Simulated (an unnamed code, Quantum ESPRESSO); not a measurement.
# HfRe in the Bh ordering: electron–phonon coupling with Quantum ESPRESSO

Aim: mode couplings and λ of HfRe in the Bh ordering by double-delta sums in Quantum ESPRESSO. The first relaxation steps of the session are not shown, so no cell shown is the starting entry, unless a step says so.

Program: the unnamed code and Quantum ESPRESSO 7.5. Level of theory: DFT PBEsol, scalar-relativistic, plane waves, PAW, in the first sound run; inputs show where later runs differ. Results are calculated unless marked as measured.

The structure was built from a prototype and need not be the compound's stable phase.

**1. The cell after earlier relaxation steps**

It takes space group P-6m2 (No. 187, hexagonal). Conventional cell: a = 3.100 Å, b = 3.100 Å, c = 4.231 Å, α = 90.00°, β = 90.00°, γ = 120.00°. Nearest to Hf lie 6 Re at 2.77 Å and 6 Hf at 3.10 Å. Nearest to Re lie 6 Hf at 2.77 Å and 6 Re at 3.10 Å. Farther neighbours are not listed.

**2. Relaxing tightly for phonons**

Residual forces and stress shift phonon frequencies, so the cell is relaxed again, with tight thresholds and the mesh and smearing of this input. Earlier relaxation steps are not shown.

The input, input.yaml:

```yaml
crystal:
  lattice:
    - [3.0996372123, -3.0101e-06, 0.0]
    - [-1.5498159993, 2.6843660734, 0.0]
    - [0.0, 0.0, 4.2312534715]
  atoms:
    - { symbol: Hf, position: [0.3333333333, 0.6666666667, 0.25] }
    - { symbol: Re, position: [0.6666666667, 0.3333333333, 0.75] }
kpoints:
  mp_grid: { grid: [12, 12, 8] }
hamiltonian:
  xc: pbesol
scf:
  occupations: { method: methfessel_paxton, width: 0.2 }
output:
  forces: true
  stress: true
  eigenvalues: true
relax:
  adjacent_minimum: "off"
  f_tol: 0.001
  max_steps: 60
  cell: { stress_tol: 0.01 }
```

Launch:

```
$ dft run input.yaml --threads 4 --pin off --max-ram 8192MiB --backend cpu --events-out ev --progress --plain --runs-dir out
```

Numbers of over 12 decimals in the logs are rounded to 6 here.

Output:

```text
[the first part of the log is left out]
  E_xc         = -699.511947
  E_vxc        = -570.862572  (∫ρ·V_xc dr)
  E_paw        = -15340.733171  (= ΣΔE_a)
  E_vpaw       = 1268.944446  (= ΣTr[D̂ρ^β])
  E_aug_tail   = -0.000078  (compensation charges beyond the density's cutoff)
  E_ewald      = -6932.180856
  E_core_change = 1.484353  (= ΣΔE_core)
  E_smearing   = -0.000502  (= −TS)
  E_closure    = -0.000000  (closes the sum)
  Σ components = -26334.722348   (vs F -26334.722348, Δ=0.00e0)
--- Forces (eV/Å), atoms counted from 1 ---
  atom   1  Hf    -0.00000000     0.00000000     0.00000000
  atom   2  Re     0.00000000    -0.00000000    -0.00000000
  max |Σ_I F_I| component: 7.40e-17 eV/Å
--- Stress (GPa, compression-positive) ---
       -0.004626       0.000000      -0.000000
        0.000000      -0.004626       0.000000
       -0.000000       0.000000      -0.004918
  P = ⅓ Tr σ = -0.0047 GPa (-0.047 kbar)
--- Band table (eV; the first three rows and the last of 95) ---
  k-point 0: bands = ["-56.9120", "-38.9077", "-18.7665", "-18.7665", "-18.7240", "-7.6143", "-7.3097", "-7.3097", "11.0877", "11.1580", "11.1580", "11.1659", "11.1950", "11.1950", "11.2050", "13.9716", "17.4926", "21.2757", "21.2757", "22.3712", "22.3712", "24.1058", "24.1058", "24.3191", "25.2873"]
  k-point 1: bands = ["-56.9120", "-38.9080", "-18.7662", "-18.7662", "-18.7197", "-7.6324", "-7.3104", "-7.3104", "11.0886", "11.1591", "11.1591", "11.1638", "11.1956", "11.1956", "11.2050", "14.1890", "17.5471", "21.1147", "21.1147", "22.3625", "22.3625", "23.9232", "24.2836", "24.2836", "24.9689"]
  k-point 2: bands = ["-56.9119", "-38.9087", "-18.7657", "-18.7657", "-18.7090", "-7.6758", "-7.3119", "-7.3119", "11.0908", "11.1587", "11.1619", "11.1619", "11.1966", "11.1966", "11.2050", "14.8069", "17.6294", "20.8863", "20.8863", "22.0899", "22.0899", "22.8765", "24.4248", "24.9520", "24.9520"]
  k-point 94: bands = ["-56.8945", "-38.8443", "-18.9806", "-18.9638", "-18.6717", "-7.8725", "-7.8292", "-7.5395", "11.1130", "11.1633", "11.1691", "11.1761", "11.1763", "11.1773", "11.1936", "19.4871", "19.5445", "19.7259", "19.9546", "20.8260", "22.3548", "24.0871", "24.3729", "24.7112", "27.5605"]
--- Relaxed structure (3 steps of the walk, 3 accepted, 1 SCFs on fresh bases) ---
  F+E_penalty+E_count = -26334.72234818 eV   max|allowed force component| = 2.220e-16 eV/Å   (the final SCF, on the basis selected at the relaxed cell)
  cell:  # Å, volume = 35.2081 Å³
    - [3.100346, -3.010804331196048e-6, 0.0]
    - [-1.550171, 2.684980, 0.0]
    - [0.0, 0.0, 4.229519]
  atoms:
    - { symbol: Hf, position: [0.333333, 0.666667, 0.250000] }
    - { symbol: Re, position: [0.666667, 0.333333, 0.750000] }
```

Elapsed: 9 s, on 4 threads of Arm Neoverse V1, shared host; peak memory 0.44 GiB.

Little changed from the start: no atom moved by 0.005 Å and no cell edge by 0.1 %.

This step gave:

- pressure: -0.004723 GPa
- volume per atom: 17.60 Å³
- metallic on mesh: yes
- gap on the k-mesh: 0 eV

The largest force is now zero by symmetry and the largest stress component 0.0049 GPa.

**3. Second program, ground state**

ph.x needs a tightly converged ground state on the same k mesh; the cell is that of the step before.

This step: DFT PBEsol, scalar-relativistic, plane waves, GBRV ultrasoft pseudopotentials (Quantum ESPRESSO 7.5).

The input, pw.in:

```
&CONTROL
  calculation = 'scf'
  prefix      = 'x'
  outdir      = './tmp'
  pseudo_dir  = './pseudo'
  tprnfor     = .true.
  tstress     = .true.
/
&SYSTEM
  ibrav       = 0
  nat         = 2
  ntyp        = 2
  ecutwfc     = 45.0
  ecutrho     = 360.0
  occupations = 'smearing'
  smearing    = 'gaussian'
  degauss     = 0.01469973
  nbnd        = 23
/
&ELECTRONS
  conv_thr    = 1.0d-11
  mixing_beta = 0.5
/
ATOMIC_SPECIES
 Hf    178.4900  Hf.upf
 Re    186.2070  Re.upf
CELL_PARAMETERS angstrom
     3.100346479   -0.000003011    0.000000000
    -1.550170632    2.684980317    0.000000000
     0.000000000    0.000000000    4.229518670
ATOMIC_POSITIONS crystal
 Hf     0.333333333   0.666666667   0.250000000
 Re     0.666666667   0.333333333   0.750000000
K_POINTS automatic
 8 8 6 0 0 0
```

Launch:

```
$ OMP_NUM_THREADS=1 mpirun -n 4 pw.x -nk 4 -in pw.in > pw.x.log
```

Output:

```text
Program PWSCF v.7.5

     This program is part of the open-source Quantum ESPRESSO suite
     for quantum simulation of materials; please cite
         "P. Giannozzi et al., J. Phys.:Condens. Matter 21 395502 (2009);
         "P. Giannozzi et al., J. Phys.:Condens. Matter 29 465901 (2017);
         "P. Giannozzi et al., J. Chem. Phys. 152 154105 (2020);
     in publications or presentations arising from this work. More details at

     Message from routine setup:
     using ibrav=0 with symmetry is DISCOURAGED, use correct ibrav instead

     G-vector sticks info
     --------------------
     sticks:   dense  smooth     PW     G-vecs:    dense   smooth      PW
     Sum         847     433    127                27415     9707    1657

     Using Slab Decomposition

     bravais-lattice index     =            0
     lattice parameter (alat)  =       5.8588  a.u.
     unit-cell volume          =     237.5957 (a.u.)^3
     number of atoms/cell      =            2
     number of atomic types    =            2
     number of electrons       =        27.00
     number of Kohn-Sham states=           23
     kinetic-energy cutoff     =      45.0000  Ry
     charge density cutoff     =     360.0000  Ry
     scf convergence threshold =      1.0E-11
     mixing beta               =       0.5000
     number of iterations used =            8  plain     mixing
     Exchange-correlation= SLA  PW   PSX  PSC
                           (   1   4  10   8   0   0   0)

     celldm(1)=   5.858806  celldm(2)=   0.000000  celldm(3)=   0.000000
     celldm(4)=   0.000000  celldm(5)=   0.000000  celldm(6)=   0.000000

     crystal axes: (cart. coord. in units of alat)
               a(1) = (   1.000000  -0.000001   0.000000 )
               a(2) = (  -0.499999   0.866026   0.000000 )
               a(3) = (   0.000000   0.000000   1.364208 )

     reciprocal axes: (cart. coord. in units 2 pi/alat)
               b(1) = (  1.000001  0.577349 -0.000000 )
               b(2) = (  0.000001  1.154701 -0.000000 )
               b(3) = ( -0.000000 -0.000000  0.733026 )

     PseudoPot. # 1 for Hf read from file:
     ./pseudo/Hf.upf
     Pseudo is Ultrasoft + core correction, Zval = 12.0
     Using radial grid of  921 points,  8 beta functions with:
                l(1) =   0
                l(2) =   0
                l(3) =   0
                l(4) =   1
                l(5) =   1
                l(6) =   2
                l(7) =   2
                l(8) =   3
     Q(r) pseudized with  6 coefficients,  rinner =    1.200   1.200   1.200
                                                       1.200   1.200   1.200
                                                       1.200

     PseudoPot. # 2 for Re read from file:
     ./pseudo/Re.upf
     Pseudo is Ultrasoft + core correction, Zval = 15.0
     Using radial grid of  981 points,  8 beta functions with:
                l(1) =   0
                l(2) =   0
                l(3) =   1
                l(4) =   1
                l(5) =   2
                l(6) =   2
                l(7) =   3
                l(8) =   3
     Q(r) pseudized with  8 coefficients,  rinner =    1.150   1.150   1.150
                                                       1.150   1.150   1.150
                                                       1.150

     atomic species   valence    mass     pseudopotential
     Hf               12.00   178.49000     Hf( 1.00)
     Re               15.00   186.20700     Re( 1.00)

      6 Sym. Ops. (no inversion) found ( 3 have fractional translation)

   Cartesian axes

     site n.     atom                  positions (alat units)
         1        Hf     tau(   1) = (   0.0000006   0.5773503   0.3410521  )
         2        Re     tau(   2) = (   0.5000003   0.2886746   1.0231563  )

     number of k points=    48  Gaussian smearing, width (Ry)=  0.0147
                       cart. coord. in units 2pi/alat
        k(    1) = (   0.0000000   0.0000000   0.0000000), wk =   0.0052083
        k(    2) = (   0.0000000   0.0000000   0.1221710), wk =   0.0104167
        k(    3) = (   0.0000000   0.0000000   0.2443419), wk =   0.0104167
        k(    4) = (   0.0000000   0.0000000  -0.3665129), wk =   0.0052083
        k(    5) = (   0.0000001   0.1443376   0.0000000), wk =   0.0312500
        k(    6) = (   0.0000001   0.1443376   0.1221710), wk =   0.0625000
        k(    7) = (   0.0000001   0.1443376   0.2443419), wk =   0.0625000
        k(    8) = (   0.0000001   0.1443376  -0.3665129), wk =   0.0312500
        k(    9) = (   0.0000003   0.2886751   0.0000000), wk =   0.0312500
        k(   10) = (   0.0000003   0.2886751   0.1221710), wk =   0.0625000
        k(   11) = (   0.0000003   0.2886751   0.2443419), wk =   0.0625000
        k(   12) = (   0.0000003   0.2886751  -0.3665129), wk =   0.0312500
        k(   13) = (   0.0000004   0.4330127   0.0000000), wk =   0.0312500
        k(   14) = (   0.0000004   0.4330127   0.1221710), wk =   0.0625000
        k(   15) = (   0.0000004   0.4330127   0.2443419), wk =   0.0625000
        k(   16) = (   0.0000004   0.4330127  -0.3665129), wk =   0.0312500
[...]
k(   41) = (   0.2500004   0.4330125   0.0000000), wk =   0.0312500
        k(   42) = (   0.2500004   0.4330125   0.1221710), wk =   0.0625000
        k(   43) = (   0.2500004   0.4330125   0.2443419), wk =   0.0625000
        k(   44) = (   0.2500004   0.4330125  -0.3665129), wk =   0.0312500
        k(   45) = (   0.2500006   0.5773500   0.0000000), wk =   0.0312500
        k(   46) = (   0.2500006   0.5773500   0.1221710), wk =   0.0625000
        k(   47) = (   0.2500006   0.5773500   0.2443419), wk =   0.0625000
        k(   48) = (   0.2500006   0.5773500  -0.3665129), wk =   0.0312500

     Dense  grid:    27415 G-vectors     FFT dimensions: (  36,  36,  50)

     Smooth grid:     9707 G-vectors     FFT dimensions: (  25,  25,  36)

     Initial potential from superposition of free atoms

     starting charge      24.5000, renormalised to      27.0000

     negative rho (up, down):  2.646E-01 0.000E+00
     Starting wfcs are   26 randomized atomic wfcs

     Self-consistent Calculation

     iteration #  1     ecut=    45.00 Ry     beta= 0.50
     Davidson diagonalization with overlap
     ethr =  1.00E-02,  avg # of iterations =  4.4

     negative rho (up, down):  2.600E-01 0.000E+00

     total energy              =    -347.90522418 Ry
     estimated scf accuracy    <       3.20330229 Ry

     iteration #  2     ecut=    45.00 Ry     beta= 0.50
     Davidson diagonalization with overlap
[...]
k = 0.0000 0.0000 0.2443 (  1223 PWs)   bands (ev):

   -60.1339 -41.9298 -21.9163 -21.9163 -21.8662 -10.7406 -10.3499 -10.3499
    12.2768  14.4636  17.7112  17.7112  18.7145  18.7145  19.0315  20.9833
    22.4859  22.4859  25.2905  25.2905  30.2220  32.4365  35.7050

          k = 0.0000 0.0000-0.3665 (  1206 PWs)   bands (ev):

   -60.1338 -41.9303 -21.9159 -21.9159 -21.8587 -10.7708 -10.3509 -10.3509
    13.3554  13.9136  17.6916  17.6916  18.4008  18.4159  18.4159  20.5882
    23.3680  23.3680  24.9851  24.9851  30.6990  31.0907  36.0196

          k = 0.0000 0.1443 0.0000 (  1215 PWs)   bands (ev):

   -60.1318 -41.9201 -21.9592 -21.9279 -21.8794 -10.6434 -10.4715 -10.3734
    11.3658  14.7560  17.6645  18.5479  18.7627  18.9634  20.3180  21.2484
    21.4891  22.0277  25.0826  26.5533  30.8765  32.5142  36.4300

          k = 0.0000 0.1443 0.1222 (  1219 PWs)   bands (ev):

   -60.1317 -41.9205 -21.9595 -21.9275 -21.8734 -10.6699 -10.4696 -10.3749
    11.7224  14.8698  17.5457  18.2104  18.4822  19.1697  19.9254  21.2603
    21.6635  22.1833  25.3021  26.0817  31.8133  32.1653  34.4623

          k = 0.0000 0.1443 0.2443 (  1214 PWs)   bands (ev):

   -60.1316 -41.9213 -21.9599 -21.9267 -21.8616 -10.7202 -10.4678 -10.3779
    12.6928  14.9001  17.3555  17.8695  18.0096  18.8906  19.1685  21.0383
    22.5921  22.6621  25.2571  25.5336  31.3890  32.8444  33.9987

          k = 0.0000 0.1443-0.3665 (  1204 PWs)   bands (ev):

   -60.1316 -41.9218 -21.9600 -21.9263 -21.8558 -10.7445 -10.4676 -10.3793
    13.7254  14.3079  17.2289  17.9679  18.0336  18.4832  18.6032  20.7624
    23.3454  23.5338  24.6973  24.9807  31.7400  31.9665  35.1784

          k = 0.0000 0.2887 0.0000 (  1215 PWs)   bands (ev):

[...]
22.8202  23.0332  25.7750  29.4333  30.4718  32.8365  33.8444

          k = 0.0000 0.2887 0.1222 (  1213 PWs)   bands (ev):

[...]
22.7333  23.0605  25.7312  27.9964  30.6455  33.7923  34.1833

          k = 0.0000 0.2887 0.2443 (  1205 PWs)   bands (ev):

[...]
23.0849  23.3488  25.1862  26.2144  31.2639  33.6887  34.6552

          k = 0.0000 0.2887-0.3665 (  1204 PWs)   bands (ev):

[...]
24.0058  24.1848  24.2025  24.8085  32.5124  33.6873  34.0213

          k = 0.0000 0.4330 0.0000 (  1223 PWs)   bands (ev):

[...]
23.9722  24.7516  26.3272  28.2243  30.8016  31.1470  31.7464

          k = 0.0000 0.4330 0.1222 (  1220 PWs)   bands (ev):

[...]
23.8334  24.2687  26.0067  28.0635  29.2888  31.8872  32.8945

          k = 0.0000 0.4330 0.2443 (  1219 PWs)   bands (ev):

[...]
23.4478  23.7481  25.6129  26.5398  29.4338  32.4584  34.0589

          k = 0.0000 0.4330-0.3665 (  1198 PWs)   bands (ev):

[...]
23.1496  24.1031  25.2788  25.4460  30.4002  31.7598  35.1282

          k =-0.0000-0.5774 0.0000 (  1208 PWs)   bands (ev):

[...]
k =-0.0000-0.5774 0.1222 (  1210 PWs)   bands (ev):

[...]
k =-0.0000-0.5774 0.2443 (  1210 PWs)   bands (ev):

[...]
k =-0.0000-0.5774-0.3665 (  1216 PWs)   bands (ev):

[...]
k = 0.1250 0.2165 0.0000 (  1217 PWs)   bands (ev):

[...]
k = 0.1250 0.2165 0.1222 (  1212 PWs)   bands (ev):

[...]
k = 0.1250 0.2165 0.2443 (  1203 PWs)   bands (ev):

[...]
k = 0.1250 0.2165-0.3665 (  1202 PWs)   bands (ev):

[...]
k = 0.1250 0.3608 0.0000 (  1216 PWs)   bands (ev):

[...]
k = 0.1250 0.3608-0.3665 (  1208 PWs)   bands (ev):

[...]
k = 0.1250 0.5052 0.1222 (  1211 PWs)   bands (ev):

[...]
k = 0.1250 0.5052 0.2443 (  1213 PWs)   bands (ev):

[...]
k = 0.1250 0.5052-0.3665 (  1218 PWs)   bands (ev):

[...]
k = 0.1250-0.5052 0.0000 (  1208 PWs)   bands (ev):

[...]
k = 0.1250-0.5052 0.1222 (  1211 PWs)   bands (ev):

[...]
k = 0.1250-0.5052 0.2443 (  1213 PWs)   bands (ev):

[...]
k = 0.1250-0.5052-0.3665 (  1218 PWs)   bands (ev):

[...]
k = 0.1250-0.3608 0.0000 (  1216 PWs)   bands (ev):

[...]
k = 0.1250-0.3608 0.1222 (  1212 PWs)   bands (ev):

[...]
k = 0.1250-0.3608 0.2443 (  1212 PWs)   bands (ev):

[...]
k = 0.1250-0.3608-0.3665 (  1208 PWs)   bands (ev):

[...]
k = 0.2500 0.4330 0.0000 (  1214 PWs)   bands (ev):

[...]
23.6585  25.3309  26.1600  27.2998  28.0581  31.2560  33.6673

          k = 0.2500 0.4330 0.1222 (  1213 PWs)   bands (ev):

[...]
23.2393  24.9598  26.1027  27.4172  29.0878  30.3390  33.4602

          k = 0.2500 0.4330 0.2443 (  1201 PWs)   bands (ev):

[...]
22.6895  24.4662  26.5084  27.0695  29.9860  30.7600  32.8825

          k = 0.2500 0.4330-0.3665 (  1204 PWs)   bands (ev):

[...]
22.6059  25.1179  25.1720  27.3487  31.0577  31.3101  32.3488

          k = 0.2500 0.5774 0.0000 (  1204 PWs)   bands (ev):

   -60.1170 -41.8664 -22.1494 -22.0757 -21.8207 -11.0066 -10.7853 -10.6067
    15.5647  15.6559  16.0175  16.7090  18.3185  20.1792  21.2197  22.8468
    23.7995  25.6201  26.1214  26.1927  26.8800  31.9573  33.9644

          k = 0.2500 0.5774 0.1222 (  1206 PWs)   bands (ev):

   -60.1170 -41.8662 -22.1515 -22.0764 -21.8247 -10.9992 -10.7850 -10.5990
    15.4668  16.0495  16.2124  16.6326  18.2582  19.8337  21.0694  22.7175
    23.6516  24.6964  25.8629  26.5417  28.5542  31.7176  32.5779

          k = 0.2500 0.5774 0.2443 (  1205 PWs)   bands (ev):

   -60.1170 -41.8659 -22.1558 -22.0774 -21.8328 -10.9866 -10.7821 -10.5838
    15.5693  16.3297  16.6549  16.8123  18.0985  19.3552  20.8264  22.1566
    22.2417  24.6942  25.9460  27.8847  30.0626  31.0385  31.3607

          k = 0.2500 0.5774-0.3665 (  1212 PWs)   bands (ev):

   -60.1170 -41.8657 -22.1582 -22.0778 -21.8369 -10.9814 -10.7793 -10.5764
    15.8266  15.9603  17.0264  17.3115  17.9031  19.1078  20.9232  21.2409
    21.8965  24.7194  26.0581  28.9238  30.2483  30.4736  31.5976

     the Fermi energy is    19.2468 ev

!    total energy              =    -348.87337956 Ry
     estimated scf accuracy    <          1.4E-13 Ry
     smearing contrib. (-TS)   =      -0.00277799 Ry
     internal energy E=F+TS    =    -348.87060158 Ry

     The total energy is F=E-TS. E is the sum of the following terms:
     one-electron contribution =     -41.90617732 Ry
     hartree contribution      =      35.28760464 Ry
     xc contribution           =    -127.59058290 Ry
     ewald contribution        =    -214.66144600 Ry

     convergence has been achieved in  13 iterations

     negative rho (up, down):  2.465E-01 0.000E+00

     Forces acting on atoms (cartesian axes, Ry/au):

     atom    1 type  1   force =     0.00000000    0.00000000    0.00000000
     atom    2 type  2   force =     0.00000000    0.00000000    0.00000000

     Total force =     0.000000     Total SCF correction =     0.000000

     Computing stress (Cartesian axis) and pressure

     negative rho (up, down):  2.465E-01 0.000E+00
          total   stress  (Ry/bohr**3)                   (kbar)     P=        1.75
   0.00000966   0.00000000   0.00000000            1.42        0.00        0.00
   0.00000000   0.00000966   0.00000000            0.00        1.42        0.00
   0.00000000   0.00000000   0.00001646            0.00        0.00        2.42

     Writing all to output data dir ./tmp/x.save/ :
     XML data file, charge density, pseudopotentials, collected wavefunctions

   JOB DONE.
```

Hardware: 4 MPI ranks.

Numbers from this step:

- pressure: 0.1753 GPa

With these potentials, mesh and smearing the cell is at 0.18 GPa.

(Continued in part 2 of 3.)

[Logs are printed without paths, hosts, clocks, repeated set-up lines and the standing remarks that a program may print on its own settings, such as how far it seeks lower states.]

[Hosts, paths, dates, database ids (printed as entryN), source tags and the programs' standing remarks are cut or masked in the printed files.]
